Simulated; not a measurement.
# armchair silicene nanoribbon (N = 3, Cl edges): bands by functional and under strain, part 3 of 3

Aim: is the armchair silicene nanoribbon (N = 3, Cl edges) a metal or a semiconductor?

DFT PBE, plane waves, PAW; relaxation of a wire's period (the session's first sound run).

So far, band gap (eV): step 3 (the perfect wire, PBE) 0.693; step 4 (another level of theory, level LDA, cutoff 420 eV, LDA PBE) 0.680; step 5 (another level of theory, level PBEsol, cutoff 420 eV, PBEsol PBE) 0.684; step 6 (levels at the same atoms, level r2SCAN, cutoff 500 eV, r2SCAN PBE) 0.763; step 7 (levels at the same atoms, level HSE06, cutoff 420 eV, HSE06 PBE) 0.998.

## 9. At a strained period, period over the relaxed period 0.94, k-mesh 1×1×10

This step: DFT PBE, plane waves, PAW; relaxation at a fixed period.

The period is set to 0.94 times the relaxed one and the atoms relax within it: strain changes bond lengths and angles, which shifts the bands against each other. Against the first PBE run of this kind, the mesh along the wire has 10 points against 12.

The cell differs from the one that the last finished run ended in (c 7.005 → 6.584 Å).

Contents of input.yaml:

```yaml
crystal:
  lattice:
    - [14.586, 0.0, 0.0]
    - [0.0, 7.45, 0.0]
    - [0.0, 0.0, 6.584387485]
  atoms:
    - { symbol: Si, position: [0.380262512, 0.555963961, 0.014691472] }
    - { symbol: Si, position: [0.619763714, 0.555963961, 0.014691472] }
    - { symbol: Si, position: [0.380262512, 0.444036039, 0.318641861] }
    - { symbol: Si, position: [0.619763714, 0.444036039, 0.318641861] }
    - { symbol: Cl, position: [0.248876985, 0.449414952, 0.428838456] }
    - { symbol: Cl, position: [0.751149241, 0.449414952, 0.428838456] }
    - { symbol: Si, position: [0.500013113, 0.542234908, 0.504999828] }
    - { symbol: Si, position: [0.500013113, 0.457765092, 0.828333505] }
    - { symbol: Cl, position: [0.248876985, 0.550585048, 0.904494877] }
    - { symbol: Cl, position: [0.751149241, 0.550585048, 0.904494877] }
kpoints:
  mp_grid: { grid: [1, 1, 10] }
  band_path: { path: ["Γ", Z], npoints: 50 }
scf:
  occupations: { method: fermi_dirac, width: 0.05 }
hamiltonian:
  xc: pbe
relax:
  max_steps: 40
  f_tol: 0.02
output:
  stress: true
```

Launch:

```sh
$ dft run input.yaml --threads 8 --pin off --max-ram 16384MiB --backend cpu --events-out ev --progress --plain --runs-dir out
```

Numbers of over 12 decimals in the logs are rounded to 6 here.

What it wrote:

```text
Warning: output.stress: scf.convergence.dr2_threshold = 1e-7 eV (the SCF's general default) is looser than the 1e-9 eV advised for a printed stress (1e-10 eV for each atom of the cell: 10). What an SCF threshold leaves in a stress goes as its square root, and in the free energy as the threshold itself, and one threshold admits the most on a small cell: [figures from the program's tests cut] Every solve of this run an [...]
[...]
Crystal: 10 atoms, lattice volume = 715.497 Å³
Basis set: ecut = 420 eV, 13979 PW (Γ), exchange–correlation on 200×100×90 points (8 copies of the dense FFT grid, shifted against one another)
Bands: 36, of which v1, the nominal top of the filled ones, is band 26 counted from 1 (25 counted from 0)
Symmetry: 4 space group operations
[...]
k-points: 6 of 10
[...]
SCF iter   1: F=—  HF=-8133.222770 eV  |F-HF|=—  |Δ(HF+E_count)|=         —  Δρ=1.90e-3  dr2=4.45e-2  ethr=1.77e-3  ⟨swp⟩=11.5  Hψ=1412  notcnv=0  defer=3
[...]
SCF iter   6: F=-8133.228000 eV  HF=-8133.228001 eV  |F-HF|=8.53e-7  |Δ(HF+E_count)|=   9.37e-7  Δρ=7.23e-6  dr2=1.08e-6  ethr=7.06e-9  ⟨swp⟩=3.0  Hψ=860  notcnv=0
SCF 1 converged in 6 iterations: F = -8133.228000 eV  dr2 = 1.08e-6
[...]
relax step   1: F+E_penalty+E_count = -8133.22800029 eV  Δ(F+E_penalty+E_count) = +0.000e0 eV  max|allowed force component| = 8.330e-1 eV/Å  Δτ_max = 0.0000 Å  (6 SCF iters, dr2 threshold 1.00e-5 eV, accepted)
[...]
SCF iter   5: F=-8133.393895 eV  HF=-8133.393905 eV  |F-HF|=1.03e-5  |Δ(HF+E_count)|=   1.81e-5  Δρ=4.77e-5  dr2=2.76e-5  ethr=8.34e-8  ⟨swp⟩=3.0  Hψ=881  notcnv=0
SCF 2 converged in 5 iterations: F = -8133.393895 eV  dr2 = 2.76e-5
relax step   2: F+E_penalty+E_count = -8133.39389519 eV  Δ(F+E_penalty+E_count) = -1.659e-1 eV  max|allowed force component| = 2.326e-1 eV/Å  Δτ_max = 0.1340 Å  (5 SCF iters, dr2 threshold 4.34e-5 eV, accepted)
SCF iter   1: F=—  HF=-8133.462223 eV  |F-HF|=—  |Δ(HF+E_count)|=         —  Δρ=3.16e-3  dr2=4.15e-2  ethr=2.26e-3  ⟨swp⟩=4.2  Hψ=601  notcnv=0  defer=21
[...]
SCF iter   6: F=-8133.453446 eV  HF=-8133.453446 eV  |F-HF|=8.71e-8  |Δ(HF+E_count)|=   2.30e-6  Δρ=5.26e-6  dr2=4.08e-7  ethr=6.50e-9  ⟨swp⟩=4.5  Hψ=711  notcnv=0
SCF 3 converged in 6 iterations: F = -8133.453446 eV  dr2 = 4.08e-7
relax step   3: F+E_penalty+E_count = -8133.45344638 eV  Δ(F+E_penalty+E_count) = -5.955e-2 eV  max|allowed force component| = 1.666e-1 eV/Å  Δτ_max = 0.1334 Å  (6 SCF iters, dr2 threshold 3.38e-6 eV, accepted)
[...]
relax step   4: F+E_penalty+E_count = -8133.41781835 eV  Δ(F+E_penalty+E_count) = +3.563e-2 eV  max|allowed force component| = 2.091e-1 eV/Å  Δτ_max = 0.2000 Å  (7 SCF iters, dr2 threshold 2.16e-6 eV, rejected (line search))
[...]
relax step   5: F+E_penalty+E_count = -8133.50052624 eV  Δ(F+E_penalty+E_count) = -4.708e-2 eV  max|allowed force component| = 7.441e-2 eV/Å  Δτ_max = 0.0975 Å  (8 SCF iters, accepted)
[...]
relax step   6: F+E_penalty+E_count = -8133.51722189 eV  Δ(F+E_penalty+E_count) = -1.670e-2 eV  max|allowed force component| = 5.625e-2 eV/Å  Δτ_max = 0.1000 Å  (6 SCF iters, dr2 threshold 1.11e-6 eV, accepted)
[...]
relax step   7: F+E_penalty+E_count = -8133.52036209 eV  Δ(F+E_penalty+E_count) = -3.140e-3 eV  max|allowed force component| = 1.718e-2 eV/Å  Δτ_max = 0.0273 Å  (6 SCF iters, dr2 threshold 6.32e-7 eV, accepted)
[...]
SCF iter   2: F=-8133.520362 eV  HF=-8133.520362 eV  |F-HF|=1.74e-8  |Δ(HF+E_count)|=   5.51e-5  Δρ=1.68e-6  dr2=2.35e-8  ethr=1.57e-10  ⟨swp⟩=5.0  Hψ=833  notcnv=0
SCF 8 converged in 2 iterations: F = -8133.520362 eV  dr2 = 2.35e-8
relax step   8: F+E_penalty+E_count = -8133.52036211 eV  Δ(F+E_penalty+E_count) = -2.015e-8 eV  max|allowed force component| = 1.714e-2 eV/Å  Δτ_max = 0.0000 Å  (2 SCF iters, accepted)
[...]
the band table was solved once a step of the walk had ended and its energy, with any forces and stress, was formed, with the checks that follow a solve (1380 applications of the Hamiltonian). They found nothing against the state; the energy, forces and stress were not computed again (output.eigenvalues in the input reference)
[...]
SCF converged after 2 iterations
Free energy (F): -8133.520362 eV
[...]
Internal energy: -8133.520096 eV  (E = F + TS)
E sigma→0 (E₀):  -8133.520229 eV
Entropy (-TS):   -0.000266 eV (-0.027 meV/atom)
Fermi energy:    -1.801504 eV
[...]
--- Forces (eV/Å), atoms counted from 1 ---
  atom   1  Si     0.01022752     0.00375041    -0.01713903
  atom   2  Si    -0.01022752     0.00375041    -0.01713903
  atom   3  Si     0.01022752    -0.00375041     0.01713903
  atom   4  Si    -0.01022752    -0.00375041     0.01713903
  atom   5  Cl    -0.00100745    -0.00712600     0.00490233
  atom   6  Cl     0.00100745    -0.00712600     0.00490233
  atom   7  Si    -0.00000000    -0.00960939     0.00938786
  atom   8  Si     0.00000000     0.00960939    -0.00938786
  atom   9  Cl    -0.00100745     0.00712600    -0.00490233
  atom  10  Cl     0.00100745     0.00712600    -0.00490233
  max |Σ_I F_I| component: 4.34e-18 eV/Å
--- Stress (GPa, compression-positive) ---
       -0.011249       0.000000      -0.000000
        0.000000       0.261377      -0.013660
       -0.000000      -0.013660       0.584489
  P = ⅓ Tr σ = 0.2782 GPa (2.782 kbar)
--- Band table (eV; the first three rows and the last of 6) ---
  k-point 0: bands = [... 22 lower, -3.9551, -3.6318, -2.4076, -2.1214, -1.4824, -0.6331, -0.1318, 0.1135, ... 6 higher]
  k-point 1: bands = [... 22 lower, -3.8690, -3.6857, -2.4178, -2.3143, -1.2844, -0.6332, -0.2201, 0.0007, ... 6 higher]
  k-point 2: bands = [... 22 lower, -3.8296, -3.6642, -2.6490, -2.4493, -0.9478, -0.6258, -0.4824, -0.0015, ... 6 higher]
  k-point 5: bands = [... 22 lower, -3.6097, -3.5685, -3.1152, -2.6132, -0.8496, -0.5131, -0.2999, 0.0403, ... 6 higher]
--- Relaxed structure (8 steps of the walk, 7 accepted, 0 SCFs on fresh bases) ---
  F+E_penalty+E_count = -8133.52036211 eV   max|allowed force component| = 1.714e-2 eV/Å
  atoms:
    - { symbol: Si, position: [0.376167, 0.580094, 0.020354] }
    - { symbol: Si, position: [0.623859, 0.580094, 0.020354] }
    - { symbol: Si, position: [0.376167, 0.419906, 0.312980] }
    - { symbol: Si, position: [0.623859, 0.419906, 0.312980] }
    - { symbol: Cl, position: [0.248699, 0.391233, 0.446317] }
    - { symbol: Cl, position: [0.751327, 0.391233, 0.446317] }
    - { symbol: Si, position: [0.500013113, 0.526997, 0.493587] }
    - { symbol: Si, position: [0.500013113, 0.473003, 0.839746] }
    - { symbol: Cl, position: [0.248699, 0.608767, 0.887016] }
    - { symbol: Cl, position: [0.751327, 0.608767, 0.887016] }
```

The job ended after 8.8 s (8 threads of Intel Xeon 6975P-C (Granite Rapids), shared host; peak memory 1.8 GiB).

The steps of the relaxation:

```
step  energy less that of the first step (eV)  largest force component (eV/Å)
   1                                   0.0000                          0.8330
   2                                  -0.1659                          0.2326
   3                                  -0.2254                          0.1666
   4                                  -0.1898                          0.2091
   5                                  -0.2725                          0.0744
   6                                  -0.2892                          0.0563
   7                                  -0.2924                          0.0172
   8                                  -0.2924                          0.0171
```

Relaxation step 4 was tried and not accepted.

Forces are held to the 4 operations that the run works with; a distortion that breaks them can't arise in this run.

The atoms that moved most (Å):

```
atom      dx      dy      dz  length
Cl10   0.003   0.433  -0.115   0.448
 Cl9  -0.003   0.433  -0.115   0.448
 Cl6   0.003  -0.433   0.115   0.448
 Cl5  -0.003  -0.433   0.115   0.448
 Si4   0.060  -0.180  -0.037   0.193
 Si2   0.060   0.180   0.037   0.193
 Si3  -0.060  -0.180  -0.037   0.193
 Si1  -0.060   0.180   0.037   0.193
```

Final coordinates:

```cif
data_structure
_symmetry_space_group_name_H-M 'P 1'
_symmetry_Int_Tables_number 1
_cell_length_a 14.5860
_cell_length_b 7.4500
_cell_length_c 6.5844
_cell_angle_alpha 90.000
_cell_angle_beta 90.000
_cell_angle_gamma 90.000
_cell_volume 715.50
loop_
_atom_site_label
_atom_site_type_symbol
_atom_site_fract_x
_atom_site_fract_y
_atom_site_fract_z
_atom_site_occupancy
Si1 Si 0.37617 0.58009 0.02035 1
Si2 Si 0.62386 0.58009 0.02035 1
Si3 Si 0.37617 0.41991 0.31298 1
Si4 Si 0.62386 0.41991 0.31298 1
Cl5 Cl 0.24870 0.39123 0.44632 1
Cl6 Cl 0.75133 0.39123 0.44632 1
Si7 Si 0.50001 0.52700 0.49359 1
Si8 Si 0.50001 0.47300 0.83975 1
Cl9 Cl 0.24870 0.60877 0.88702 1
Cl10 Cl 0.75133 0.60877 0.88702 1
```

This step gave:

* energy at zero smearing: -8133.5202 eV
* band gap: 0.6390 eV

Electronic bands along the path, in eV, zero at the Fermi level:

```
  point  band 23  band 24  band 25  band 26  band 27  band 28  band 29  band 30
      Γ    -2.15    -1.83    -0.61    -0.32     0.32     1.17     1.67     1.92
halfway    -2.10    -1.74    -1.02    -0.67     1.02     1.19     1.20     1.82
      Z    -1.81    -1.77    -1.31    -0.81     0.95     1.29     1.50     1.84
```

The gap is 0.639 eV, against 0.693 eV under PBE at the relaxed period.

## 10. At a strained period, period over the relaxed period 1.1, k-mesh 1×1×8

The period is set to 1.1 times the relaxed one and the atoms relax within it: strain changes bond lengths and angles, which shifts the bands against each other. Against the first PBE run of this kind, the mesh along the wire has 8 points against 12.

The cell differs from the one that the last finished run ended in (c 6.584 → 7.705 Å).

input.yaml: that of step 9 with these lines changed.

```diff
@@ -4,3 +4,3 @@
     - [0.0, 7.45, 0.0]
-    - [0.0, 0.0, 6.584387485]
+    - [0.0, 0.0, 7.705134291]
   atoms:
@@ -17,3 +17,3 @@
 kpoints:
-  mp_grid: { grid: [1, 1, 10] }
+  mp_grid: { grid: [1, 1, 8] }
   band_path: { path: ["Γ", Z], npoints: 50 }
```

What it wrote:

```text
[...]
Crystal: 10 atoms, lattice volume = 837.284 Å³
Basis set: ecut = 420 eV, 16381 PW (Γ), exchange–correlation on 200×100×108 points (8 copies of the dense FFT grid, shifted against one another)
Bands: 36, of which v1, the nominal top of the filled ones, is band 26 counted from 1 (25 counted from 0)
Symmetry: 4 space group operations
[...]
- { symbol: Si, position: [0.385004, 0.455457, 0.314193] }
    - { symbol: Si, position: [0.615022, 0.455457, 0.314193] }
    - { symbol: Cl, position: [0.252373, 0.486203, 0.406454] }
    - { symbol: Cl, position: [0.747653, 0.486203, 0.406454] }
    - { symbol: Si, position: [0.500013113, 0.543104, 0.507573] }
    - { symbol: Si, position: [0.500013113, 0.456896, 0.825761] }
    - { symbol: Cl, position: [0.252373, 0.513797, 0.926879] }
    - { symbol: Cl, position: [0.747653, 0.513797, 0.926879] }
[key lines of the parts left out:]
SCF converged after 6 iterations
Free energy (F): -8133.129114 eV
Fermi energy:    -2.310230 eV
P = ⅓ Tr σ = -0.6014 GPa (-6.014 kbar)
```

The job ended after 9.1 s (8 threads; peak memory 2 GiB; 65 s of CPU time).

The steps of the relaxation:

```csv
step,energy less that of the first step (eV),largest force component (eV/Å)
1,0.0000,0.3748
2,-0.1356,0.2434
3,-0.1938,0.1555
4,-0.2078,0.0927
5,-0.2236,0.0291
6,-0.2253,0.0468
7,-0.2260,0.0093
```

Forces are held to the 4 operations that the run works with; a distortion that breaks them can't arise in this run.

The atoms that moved most (Å):

```
atom      dx      dy      dz  length
 Cl6  -0.051   0.274  -0.172   0.328
 Cl5   0.051   0.274  -0.172   0.328
Cl10  -0.051  -0.274   0.172   0.328
 Cl9   0.051  -0.274   0.172   0.328
 Si2  -0.069  -0.085   0.034   0.115
 Si1   0.069  -0.085   0.034   0.115
 Si4  -0.069   0.085  -0.034   0.115
 Si3   0.069   0.085  -0.034   0.115
```

Final coordinates:

```xyz
10
Lattice="14.5860 0.0000 0.0000 0.0000 7.4500 0.0000 0.0000 0.0000 7.7051" Properties=species:S:1:pos:R:3
Si    5.6157    4.0568    0.1475
Si    8.9707    4.0568    0.1475
Si    5.6157    3.3932    2.4209
Si    8.9707    3.3932    2.4209
Cl    3.6811    3.6222    3.1318
Cl   10.9053    3.6222    3.1318
Si    7.2932    4.0461    3.9109
Si    7.2932    3.4039    6.3626
Cl    3.6811    3.8278    7.1417
Cl   10.9053    3.8278    7.1417
```

Numbers from this step:

| Property | Result |
| --- | --- |
| energy at zero smearing | -8133.1273 eV |
| band gap | 0.4517 eV |

The electronic bands at the labelled points (eV, zero at the Fermi level):

```csv
point,band 23,band 24,band 25,band 26,band 27,band 28,band 29,band 30
Γ,-2.17,-2.13,-0.62,-0.27,0.18,0.76,1.48,1.65
halfway,-1.95,-1.88,-1.09,-0.29,0.72,0.93,1.44,2.08
Z,-1.63,-1.62,-1.60,-0.33,0.94,1.42,1.51,1.76
```

The gap is 0.452 eV, against 0.693 eV under PBE at the relaxed period.

## 11. A varied input: kpoints.mp_grid.grid = [1, 1, 14]

This step: DFT LDA, plane waves, PAW; bands of a perfect wire at the PBE geometry; changed: kpoints.mp_grid.grid = [1, 1, 14].

The atoms of the band run (LDA) are kept and the input is varied, to see whether the result depends on it.

input.yaml: that of step 10 with these lines changed.

```diff
@@ -4,3 +4,3 @@
     - [0.0, 7.45, 0.0]
-    - [0.0, 0.0, 7.705134291]
+    - [0.0, 0.0, 7.0046675373]
   atoms:
@@ -17,3 +17,3 @@
 kpoints:
-  mp_grid: { grid: [1, 1, 8] }
+  mp_grid: { grid: [1, 1, 14] }
   band_path: { path: ["Γ", Z], npoints: 50 }
@@ -22,7 +22,2 @@
 hamiltonian:
-  xc: pbe
-relax:
-  max_steps: 40
-  f_tol: 0.02
-output:
-  stress: true
+  xc: lda
```

What it wrote:

```text
[...]
Crystal: 10 atoms, lattice volume = 761.167 Å³
Basis set: ecut = 420 eV, 14867 PW (Γ)
Bands: 36, of which v1, the nominal top of the filled ones, is band 26 counted from 1 (25 counted from 0)
Symmetry: 4 space group operations
[...]
k-points: 8 of 14
[...]
SCF iter   1: F=—  HF=-7827.491382 eV  |F-HF|=—  |Δ(HF+E_count)|=         —  Δρ=3.10e-3  dr2=1.11e-1  ethr=1.77e-3  ⟨swp⟩=12.1  Hψ=1898  notcnv=0  defer=7
[...]
SCF iter   7: F=-7827.477039 eV  HF=-7827.477039 eV  |F-HF|=4.00e-8  |Δ(HF+E_count)|=   1.16e-7  Δρ=1.93e-6  dr2=4.96e-8  ethr=1.92e-10  ⟨swp⟩=13.4  Hψ=1317  notcnv=0
SCF 1 converged in 7 iterations: F = -7827.477039 eV  dr2 = 4.96e-8
[...]
SCF converged after 7 iterations
Free energy (F): -7827.477039 eV
[...]
Internal energy: -7827.476560 eV  (E = F + TS)
E sigma→0 (E₀):  -7827.476800 eV
Entropy (-TS):   -0.000480 eV (-0.048 meV/atom)
Fermi energy:    -2.238128 eV
[...]
--- Band table (eV; the first three rows and the last of 8) ---
  k-point 0: bands = [... 22 lower, -4.4962, -4.1023, -2.6675, -2.6320, -1.9523, -0.7652, -0.5703, -0.2099, ... 6 higher]
  k-point 1: bands = [... 22 lower, -4.4432, -4.1276, -2.7632, -2.6321, -1.8484, -0.7740, -0.6972, -0.2159, ... 6 higher]
  k-point 2: bands = [... 22 lower, -4.3147, -4.1941, -2.9628, -2.6331, -1.6251, -0.8739, -0.7978, -0.2125, ... 6 higher]
  k-point 7: bands = [... 22 lower, -3.9951, -3.8912, -3.6436, -2.6948, -1.0939, -0.8760, -0.4752, -0.4404, ... 6 higher]
```

Run time: 4.2 s. Hardware: 8 threads; peak memory 1.8 GiB; 30 s of CPU time.

This step gave:

| Item | Value |
| --- | --- |
| energy at zero smearing | -7827.4768 eV |
| band gap | 0.6797 eV |

It took 4.2 s against 3.5 s for the run it varies.

The band gap stays within 0.2 % plus 0.001 of the run it varies.

Against step 4 (now k-mesh 1×1×14), the band gap stays at 0.680 eV and the free energy stays within 0.05 meV an atom. The band gap moves by under 1 % between these two settings.

## 12. A varied input

This step: DFT LDA, plane waves, PAW; bands of a perfect wire at the PBE geometry; changed: crystal.symmetry = {"detect": false}, kpoints.mp_grid.grid = [1, 1, 11].

The atoms of the band run (LDA) are kept and the input is varied, to see whether the result depends on it.

input.yaml: that of step 11 with these lines changed.

```diff
@@ -16,4 +16,5 @@
     - { symbol: Cl, position: [0.751149241, 0.550585048, 0.904494877] }
+  symmetry: { detect: false }
 kpoints:
-  mp_grid: { grid: [1, 1, 14] }
+  mp_grid: { grid: [1, 1, 11] }
   band_path: { path: ["Γ", Z], npoints: 50 }
```

What it wrote:

```text
[...]
Crystal: 10 atoms, lattice volume = 761.167 Å³
Basis set: ecut = 420 eV, 14867 PW (Γ)
Bands: 36, of which v1, the nominal top of the filled ones, is band 26 counted from 1 (25 counted from 0)
Symmetry: 1 space group operations
k-points: 6 of 11 (time reversal used)
[...]
--- Band table (eV; the first three rows and the last of 6) ---
  k-point 0: bands = [... 22 lower, -4.4962, -4.1022, -2.6674, -2.6320, -1.9522, -0.7651, -0.5703, -0.2098, ... 6 higher]
  k-point 1: bands = [... 22 lower, -4.4136, -4.1425, -2.8122, -2.6322, -1.7941, -0.7792, -0.7482, -0.2152, ... 6 higher]
  k-point 2: bands = [... 22 lower, -4.2339, -4.2275, -3.0830, -2.6348, -1.4864, -0.9491, -0.8145, -0.2109, ... 6 higher]
  k-point 5: bands = [... 22 lower, -4.0449, -3.8313, -3.6624, -2.6908, -1.0951, -0.8769, -0.5647, -0.3712, ... 6 higher]
[key lines of the parts left out:]
SCF converged after 8 iterations
Free energy (F): -7827.477000 eV
Fermi energy:    -2.240380 eV
```

Wall time 5.4 s (8 threads); peak memory 2 GiB.

It took 5.4 s against 3.5 s for the run it varies.

The band gap stays within 0.2 % plus 0.001 of the run it varies.

Against step 4 (now k-mesh 1×1×11 and other symmetry setting), the free energy stays within 0.05 meV an atom.

## 13. Results

| Quantity | Value |
| --- | --- |
| cell length, PBE | 7.005 Å |
| conductance, PBE | 5.4e-6 G₀ |
| gap, PBE | 0.693 eV |
| gap, LDA | 0.680 eV |
| gap, PBEsol | 0.684 eV |
| gap, r2SCAN | 0.763 eV |
| gap, HSE06 | 0.998 eV |
| gap, period scaled by 0.94 | 0.639 eV |
| gap, period scaled by 1.1 | 0.452 eV |

**Reading.** Under PBE the cell's length is 7.00 Å, and a gap of 0.69 eV makes it a semiconductor. At the relaxed period the wire is gapped under every functional, from 0.68 eV (LDA) to 1.00 eV (HSE06). Weak screening in one dimension makes quasiparticle gaps larger than the semilocal gaps, as a rule. Strain matters: under PBE the gap goes from 0.69 eV to 0.639 eV at 0.94 times the period and 0.452 eV at 1.1 times the period. Transport is coherent and elastic here: the atoms are frozen, so scattering by vibrations plays no part. A hybrid's gap is read on a coarse mesh, without a band path.

[Logs are printed without paths, hosts, clocks, repeated set-up lines and the standing remarks that a program may print on its own settings, such as how far it seeks lower states.]

[Hosts, paths, dates, database ids (printed as entryN), source tags and the programs' standing remarks are cut or masked in the printed files.]
